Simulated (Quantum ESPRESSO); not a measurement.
# arsenene, 1 layer, stepped through biaxial strain, part 5 of 6

Wanted: a table for arsenene, 1 layer against biaxial strain, and what can be fitted to it.

Quantum ESPRESSO 7.5; plane-wave DFT, PBE, GBRV ultrasoft pseudopotentials.

So far. Step 8 (Bands along a path, -4 %): Along this path the valence top lies at Γ and the conduction bottom between Γ and M. Step 9 (Relaxing the ions, -3 %): The relaxation lowers the energy by 3 meV an atom.

### 11. Self-consistent run, -3 %

Level of this step: plane-wave DFT, PBE, PseudoDojo fully relativistic norm-conserving pseudopotentials (Quantum ESPRESSO 7.5).

File m1.soc.in:

```
&control
  prefix = 'm1.soc'
  outdir = './out'
  pseudo_dir = './pseudo'
  calculation = 'scf'
  tprnfor = .true.
/
&system
  ibrav = 0
  nat = 2
  ntyp = 1
  ecutwfc = 76
  ecutrho = 304
  occupations = 'smearing'
  smearing = 'fd'
  degauss = 0.002
  noncolin = .true.
  lspinorb = .true.
  nbnd = 36
/
&electrons
  conv_thr = 1e-07
  mixing_beta = 0.4
  electron_maxstep = 120
  mixing_mode = 'plain'
/
ATOMIC_SPECIES
  As  74.9216  As.dojo-fr-pbe-0.4-standard.upf
CELL_PARAMETERS angstrom
  3.50185488960000 0.00000000000000 0.00000000000000
  -1.75092744480000 3.03269529418000 0.00000000000000
  0.00000000000000 0.00000000000000 16.40000000000000
ATOMIC_POSITIONS crystal
  As  0.666666666700 0.333333333300 0.456478061400
  As  0.333333333300 0.666666666700 0.543521938600
K_POINTS automatic
  6 6 1 0 0 0
```

The run is started by

```bash
$ OMP_NUM_THREADS=1 mpirun -n 4 pw.x -nk 2 -in m1.soc.in > m1.soc.out
```

What it wrote:

```text
[banner, memory and clock lines left out]
Program PWSCF v.7.5 starts
[...]
Message from routine setup:
[...]
number of electrons       =        30.00
     number of Kohn-Sham states=           36
     kinetic-energy cutoff     =      76.0000  Ry
     charge density cutoff     =     304.0000  Ry
[...]
number of k points=     7  Fermi-Dirac smearing, width (Ry)=  0.0020
[...]
Dense  grid:   105329 G-vectors     FFT dimensions: (  40,  40, 180)
[...]
negative rho (up, down):  1.355E-05 0.000E+00
     Starting wfcs are   36 randomized atomic wfcs
[...]
negative rho (up, down):  6.560E-06 0.000E+00
[...]
estimated scf accuracy    <       0.02404179 Ry
[...]
negative rho (up, down):  6.196E-07 0.000E+00
[...]
estimated scf accuracy    <       0.00618620 Ry
[...]
estimated scf accuracy    <       0.00020862 Ry
[...]
estimated scf accuracy    <       0.00001440 Ry
[...]
estimated scf accuracy    <       0.00000214 Ry
[...]
the Fermi energy is    -0.4574 ev
!    total energy              =    -424.15845716 Ry
     estimated scf accuracy    <       0.00000008 Ry
     smearing contrib. (-TS)   =      -0.00000000 Ry
     internal energy E=F+TS    =    -424.15845716 Ry
[...]
one-electron contribution =   -1244.80864326 Ry
     hartree contribution      =     625.05939511 Ry
     xc contribution           =     -94.94605303 Ry
     ewald contribution        =     290.53684401 Ry
     convergence has been achieved in   6 iterations
[...]
Total force =     0.006754     Total SCF correction =     0.001736
[...]
```

It took 28 s on 4 MPI ranks of Arm Neoverse V1, shared host; peak memory 0.71 GiB.

Read from the output:

- free energy: -5770.9698 eV
- Fermi energy: -0.4574 eV
- valence top, on the run's zero: -1.005 eV
- conduction bottom, on the run's zero: 0.1217 eV
- gap by band count: 1.127 eV

### 12. Relaxing the ions, 3 %

Level of this step: plane-wave DFT, PBE, GBRV ultrasoft pseudopotentials (Quantum ESPRESSO 7.5).

File m7.relax.in:

```
&control
  prefix = 'm7.relax'
  outdir = './out'
  pseudo_dir = './pseudo'
  nstep = 40
  forc_conv_thr = 0.0003
  calculation = 'relax'
  tstress = .true.
/
&system
  ibrav = 0
  nat = 2
  ntyp = 1
  ecutwfc = 50
  ecutrho = 250
  occupations = 'smearing'
  smearing = 'fd'
  degauss = 0.002
/
&electrons
  conv_thr = 1e-09
  mixing_beta = 0.4
  electron_maxstep = 120
  mixing_mode = 'plain'
/
&ions
/
ATOMIC_SPECIES
  As  74.9216  as_pbe_v1.uspp.F.UPF
CELL_PARAMETERS angstrom
  3.71846447040000 0.00000000000000 0.00000000000000
  -1.85923223520000 3.22028469382000 0.00000000000000
  0.00000000000000 0.00000000000000 16.40000000000000
ATOMIC_POSITIONS crystal
  As  0.666666666700 0.333333333300 0.457398457800
  As  0.333333333300 0.666666666700 0.542601542200
K_POINTS automatic
  12 12 1 0 0 0
```

The run is started by

```bash
$ OMP_NUM_THREADS=1 mpirun -n 4 pw.x -nk 4 -in m7.relax.in > m7.relax.out
```

What it wrote:

```text
[banner, memory and clock lines left out]
Program PWSCF v.7.5 starts
[...]
Message from routine setup:
[...]
number of electrons       =        10.00
     number of Kohn-Sham states=            9
     kinetic-energy cutoff     =      50.0000  Ry
     charge density cutoff     =     250.0000  Ry
[...]
number of k points=    19  Fermi-Dirac smearing, width (Ry)=  0.0020
[...]
Dense  grid:    88601 G-vectors     FFT dimensions: (  36,  36, 160)
[...]
negative rho (up, down):  8.245E-05 0.000E+00
     Starting wfcs are    8 randomized atomic wfcs +    1 random wfcs
[...]
negative rho (up, down):  1.377E-05 0.000E+00
[...]
estimated scf accuracy    <       0.01973671 Ry
[...]
negative rho (up, down):  3.536E-05 0.000E+00
[...]
estimated scf accuracy    <       0.00602263 Ry
[...]
negative rho (up, down):  4.996E-05 0.000E+00
[...]
estimated scf accuracy    <       0.00010768 Ry
[...]
negative rho (up, down):  6.208E-05 0.000E+00
[...]
estimated scf accuracy    <       0.00000956 Ry
[...]
negative rho (up, down):  6.970E-05 0.000E+00
[...]
estimated scf accuracy    <       0.00000717 Ry
[...]
negative rho (up, down):  7.403E-05 0.000E+00
[...]
estimated scf accuracy    <       0.00000070 Ry
[...]
negative rho (up, down):  7.704E-05 0.000E+00
[...]
estimated scf accuracy    <       0.00000025 Ry
[...]
negative rho (up, down):  7.901E-05 0.000E+00
[...]
estimated scf accuracy    <       0.00000002 Ry
[...]
negative rho (up, down):  8.017E-05 0.000E+00
[...]
estimated scf accuracy    <          1.1E-09 Ry
[...]
negative rho (up, down):  8.090E-05 0.000E+00
[...]
estimated scf accuracy    <          2.4E-09 Ry
[...]
negative rho (up, down):  8.199E-05 0.000E+00
[...]
the Fermi energy is    -1.8921 ev
!    total energy              =     -80.54057807 Ry
     estimated scf accuracy    <          1.2E-11 Ry
     smearing contrib. (-TS)   =      -0.00000000 Ry
     internal energy E=F+TS    =     -80.54057807 Ry
[...]
one-electron contribution =     -92.90022534 Ry
     hartree contribution      =      48.35270648 Ry
     xc contribution           =     -62.92967643 Ry
     ewald contribution        =      26.93661722 Ry
     convergence has been achieved in  11 iterations
     negative rho (up, down):  8.199E-05 0.000E+00
[...]
Total force =     0.018355     Total SCF correction =     0.000005
[...]
negative rho (up, down):  8.199E-05 0.000E+00
[...]
negative rho (up, down):  8.530E-05 0.000E+00
[...]
negative rho (up, down):  8.301E-05 0.000E+00
[...]
estimated scf accuracy    <       0.00002224 Ry
[...]
negative rho (up, down):  8.220E-05 0.000E+00
[...]
estimated scf accuracy    <       0.00000289 Ry
[...]
negative rho (up, down):  8.190E-05 0.000E+00
[...]
estimated scf accuracy    <       0.00000024 Ry
[...]
negative rho (up, down):  8.179E-05 0.000E+00
[...]
estimated scf accuracy    <       0.00000001 Ry
[...]
negative rho (up, down):  8.173E-05 0.000E+00
[...]
the Fermi energy is    -1.9168 ev
!    total energy              =     -80.54083477 Ry
     estimated scf accuracy    <          5.7E-10 Ry
     smearing contrib. (-TS)   =      -0.00000000 Ry
     internal energy E=F+TS    =     -80.54083477 Ry
[...]
one-electron contribution =     -93.12826286 Ry
     hartree contribution      =      48.46026141 Ry
     xc contribution           =     -62.93724205 Ry
     ewald contribution        =      27.06440874 Ry
     convergence has been achieved in   5 iterations
     negative rho (up, down):  8.173E-05 0.000E+00
[...]
Total force =     0.009600     Total SCF correction =     0.000025
[...]
negative rho (up, down):  8.173E-05 0.000E+00
[...]
negative rho (up, down):  8.570E-05 0.000E+00
[...]
negative rho (up, down):  8.290E-05 0.000E+00
[...]
estimated scf accuracy    <       0.00002700 Ry
[...]
negative rho (up, down):  8.190E-05 0.000E+00
[...]
estimated scf accuracy    <       0.00000358 Ry
[...]
negative rho (up, down):  8.158E-05 0.000E+00
[...]
estimated scf accuracy    <       0.00000028 Ry
[...]
negative rho (up, down):  8.148E-05 0.000E+00
[...]
estimated scf accuracy    <       0.00000002 Ry
[...]
negative rho (up, down):  8.143E-05 0.000E+00
[...]
estimated scf accuracy    <          6.3E-10 Ry
[...]
negative rho (up, down):  8.141E-05 0.000E+00
[...]
estimated scf accuracy    <          3.8E-11 Ry
[...]
negative rho (up, down):  8.141E-05 0.000E+00
[...]
the Fermi energy is    -1.9450 ev
!    total energy              =     -80.54093008 Ry
     estimated scf accuracy    <          7.9E-12 Ry
     smearing contrib. (-TS)   =      -0.00000000 Ry
     internal energy E=F+TS    =     -80.54093008 Ry
[...]
one-electron contribution =     -93.37680980 Ry
     hartree contribution      =      48.57735096 Ry
     xc contribution           =     -62.94556604 Ry
     ewald contribution        =      27.20409480 Ry
     convergence has been achieved in   7 iterations
     negative rho (up, down):  8.141E-05 0.000E+00
[...]
Total force =     0.000150     Total SCF correction =     0.000003
[...]
negative rho (up, down):  8.141E-05 0.000E+00
[...]
```

Run time: 24 s. Hardware: 4 MPI ranks; peak memory 0.44 GiB.

Step by step:

| step | energy less that of the first step (eV) | largest force (eV/Å) |
| --- | --- | --- |
| 1 | 0.0000 | 0.3337 |
| 2 | -0.0035 | 0.1745 |
| 3 | -0.0048 | 0.0027 |

The atoms that moved most (Å):

| atom | dx | dy | dz | length |
| --- | --- | --- | --- | --- |
| As1 | 0.000 | 0.000 | 0.014 | 0.014 |
| As2 | 0.000 | 0.000 | -0.014 | 0.014 |

The relaxed structure:

```cif
data_structure
_symmetry_space_group_name_H-M 'P 1'
_symmetry_Int_Tables_number 1
_cell_length_a 3.7185
_cell_length_b 3.7185
_cell_length_c 16.4000
_cell_angle_alpha 90.000
_cell_angle_beta 90.000
_cell_angle_gamma 120.000
_cell_volume 196.38
loop_
_atom_site_label
_atom_site_type_symbol
_atom_site_fract_x
_atom_site_fract_y
_atom_site_fract_z
_atom_site_occupancy
As1 As 0.66667 0.33333 0.45828 1
As2 As 0.33333 0.66667 0.54172 1
```

The relaxation lowers the energy by 2 meV an atom.

This step gave:

```
free energy  : -1095.8152 eV
Fermi energy : -1.945 eV
```

### 13. Self-consistent run, 3 %

File m7.scf.in:

```
&control
  prefix = 'm7.scf'
  outdir = './out'
  pseudo_dir = './pseudo'
  calculation = 'scf'
  tprnfor = .true.
/
&system
  ibrav = 0
  nat = 2
  ntyp = 1
  ecutwfc = 40
  ecutrho = 200
  occupations = 'smearing'
  smearing = 'fd'
  degauss = 0.002
  nbnd = 9
/
&electrons
  conv_thr = 1e-09
  mixing_beta = 0.4
  electron_maxstep = 120
  mixing_mode = 'plain'
/
ATOMIC_SPECIES
  As  74.9216  as_pbe_v1.uspp.F.UPF
CELL_PARAMETERS angstrom
  3.71846447040000 0.00000000000000 0.00000000000000
  -1.85923223520000 3.22028469382000 0.00000000000000
  0.00000000000000 0.00000000000000 16.40000000000000
ATOMIC_POSITIONS crystal
  As  0.666666666700 0.333333333300 0.458276479700
  As  0.333333333300 0.666666666700 0.541723520300
K_POINTS automatic
  12 12 1 0 0 0
```

The run is started by

```bash
$ OMP_NUM_THREADS=1 mpirun -n 4 pw.x -nk 4 -in m7.scf.in > m7.scf.out
```

What it wrote:

```text
[banner, memory and clock lines left out]
Program PWSCF v.7.5 starts
[...]
Message from routine setup:
[...]
number of electrons       =        10.00
     number of Kohn-Sham states=            9
     kinetic-energy cutoff     =      40.0000  Ry
     charge density cutoff     =     200.0000  Ry
[...]
number of k points=    19  Fermi-Dirac smearing, width (Ry)=  0.0020
[...]
Dense  grid:    63283 G-vectors     FFT dimensions: (  32,  32, 144)
[...]
negative rho (up, down):  9.434E-05 0.000E+00
     Starting wfcs are    8 randomized atomic wfcs +    1 random wfcs
[...]
negative rho (up, down):  1.374E-04 0.000E+00
[...]
estimated scf accuracy    <       0.02028751 Ry
[...]
negative rho (up, down):  1.847E-04 0.000E+00
[...]
estimated scf accuracy    <       0.00615428 Ry
[...]
negative rho (up, down):  1.879E-04 0.000E+00
[...]
estimated scf accuracy    <       0.00010012 Ry
[...]
negative rho (up, down):  1.902E-04 0.000E+00
[...]
estimated scf accuracy    <       0.00000613 Ry
[...]
negative rho (up, down):  1.924E-04 0.000E+00
[...]
estimated scf accuracy    <       0.00000409 Ry
[...]
negative rho (up, down):  1.933E-04 0.000E+00
[...]
estimated scf accuracy    <       0.00000041 Ry
[...]
negative rho (up, down):  1.949E-04 0.000E+00
[...]
estimated scf accuracy    <       0.00000019 Ry
[...]
negative rho (up, down):  1.960E-04 0.000E+00
[...]
estimated scf accuracy    <          5.7E-09 Ry
[...]
negative rho (up, down):  1.979E-04 0.000E+00
[...]
the Fermi energy is    -1.9443 ev
!    total energy              =     -80.54079582 Ry
     estimated scf accuracy    <          7.4E-10 Ry
     smearing contrib. (-TS)   =      -0.00000000 Ry
     internal energy E=F+TS    =     -80.54079582 Ry
[...]
one-electron contribution =     -93.37526297 Ry
     hartree contribution      =      48.57710768 Ry
     xc contribution           =     -62.94673530 Ry
     ewald contribution        =      27.20409478 Ry
     convergence has been achieved in   9 iterations
     negative rho (up, down):  1.979E-04 0.000E+00
[...]
Total force =     0.000397     Total SCF correction =     0.000029
[...]
```

Wall time 7.3 s (4 MPI ranks); peak memory 0.31 GiB; 29 s of CPU time.

This step gave:

* free energy: -1095.8134 eV
* Fermi energy: -1.944 eV
* valence top, on the run's zero: -2.962 eV
* conduction bottom, on the run's zero: -1.360 eV
* gap by band count: 1.602 eV

### 14. SCF with pw.x, 3 %

Level of this step: plane-wave DFT, PBE, PseudoDojo fully relativistic norm-conserving pseudopotentials (Quantum ESPRESSO 7.5).

m7.soc.in, as its differences from the input of step 13:

```diff
@@ -1,3 +1,3 @@
 &control
-  prefix = 'm7.scf'
+  prefix = 'm7.soc'
   outdir = './out'
@@ -11,4 +11,4 @@
   ntyp = 1
-  ecutwfc = 40
-  ecutrho = 200
+  ecutwfc = 76
+  ecutrho = 304
   occupations = 'smearing'
@@ -16,6 +16,8 @@
   degauss = 0.002
-  nbnd = 9
+  noncolin = .true.
+  lspinorb = .true.
+  nbnd = 36
 /
 &electrons
-  conv_thr = 1e-09
+  conv_thr = 1e-07
   mixing_beta = 0.4
@@ -25,3 +27,3 @@
 ATOMIC_SPECIES
-  As  74.9216  as_pbe_v1.uspp.F.UPF
+  As  74.9216  As.dojo-fr-pbe-0.4-standard.upf
 CELL_PARAMETERS angstrom
@@ -34,2 +36,2 @@
 K_POINTS automatic
-  12 12 1 0 0 0
+  6 6 1 0 0 0
```

The run is started by

```bash
$ OMP_NUM_THREADS=1 mpirun -n 4 pw.x -nk 2 -in m7.soc.in > m7.soc.out
```

What it wrote:

```text
[banner, memory and clock lines left out]
Program PWSCF v.7.5 starts
[...]
Message from routine setup:
[...]
number of electrons       =        30.00
     number of Kohn-Sham states=           36
     kinetic-energy cutoff     =      76.0000  Ry
     charge density cutoff     =     304.0000  Ry
[...]
number of k points=     7  Fermi-Dirac smearing, width (Ry)=  0.0020
[...]
Dense  grid:   118775 G-vectors     FFT dimensions: (  40,  40, 180)
[...]
negative rho (up, down):  1.499E-05 0.000E+00
     Starting wfcs are   36 randomized atomic wfcs
[...]
negative rho (up, down):  7.029E-06 0.000E+00
[...]
estimated scf accuracy    <       0.02165653 Ry
[...]
negative rho (up, down):  4.803E-07 0.000E+00
[...]
estimated scf accuracy    <       0.00594357 Ry
[...]
estimated scf accuracy    <       0.00017684 Ry
[...]
estimated scf accuracy    <       0.00002154 Ry
[...]
estimated scf accuracy    <       0.00000251 Ry
[...]
estimated scf accuracy    <       0.00000061 Ry
[...]
the Fermi energy is    -1.3668 ev
!    total energy              =    -424.15983843 Ry
     estimated scf accuracy    <       0.00000002 Ry
     smearing contrib. (-TS)   =      -0.00000000 Ry
     internal energy E=F+TS    =    -424.15983843 Ry
[...]
one-electron contribution =   -1152.46750836 Ry
     hartree contribution      =     578.31824639 Ry
     xc contribution           =     -94.84742966 Ry
     ewald contribution        =     244.83685320 Ry
     convergence has been achieved in   7 iterations
[...]
Total force =     0.005740     Total SCF correction =     0.000701
[...]
```

Elapsed: 33 s, on 4 MPI ranks; peak memory 0.78 GiB.

Numbers from this step:

```
free energy                          : -5770.9886 eV
Fermi energy                         : -1.367 eV
valence top, on the run's zero       : -2.141 eV
conduction bottom, on the run's zero : -0.5938 eV
gap by band count                    : 1.547 eV
```

(Part 5 of 6 ends here.)

[Logs are printed without paths, hosts, clocks, repeated set-up lines and the standing remarks that a program may print on its own settings, such as how far it seeks lower states.]

[Hosts, paths, dates, database ids (printed as entryN), source tags and the programs' standing remarks are cut or masked in the printed files.]

[Maps of the electrostatic potential energy from the unnamed code leave out the sawtooth potential of an applied field or a dipole correction, so their vacuum need not be flat; planar profiles and work functions include it.]
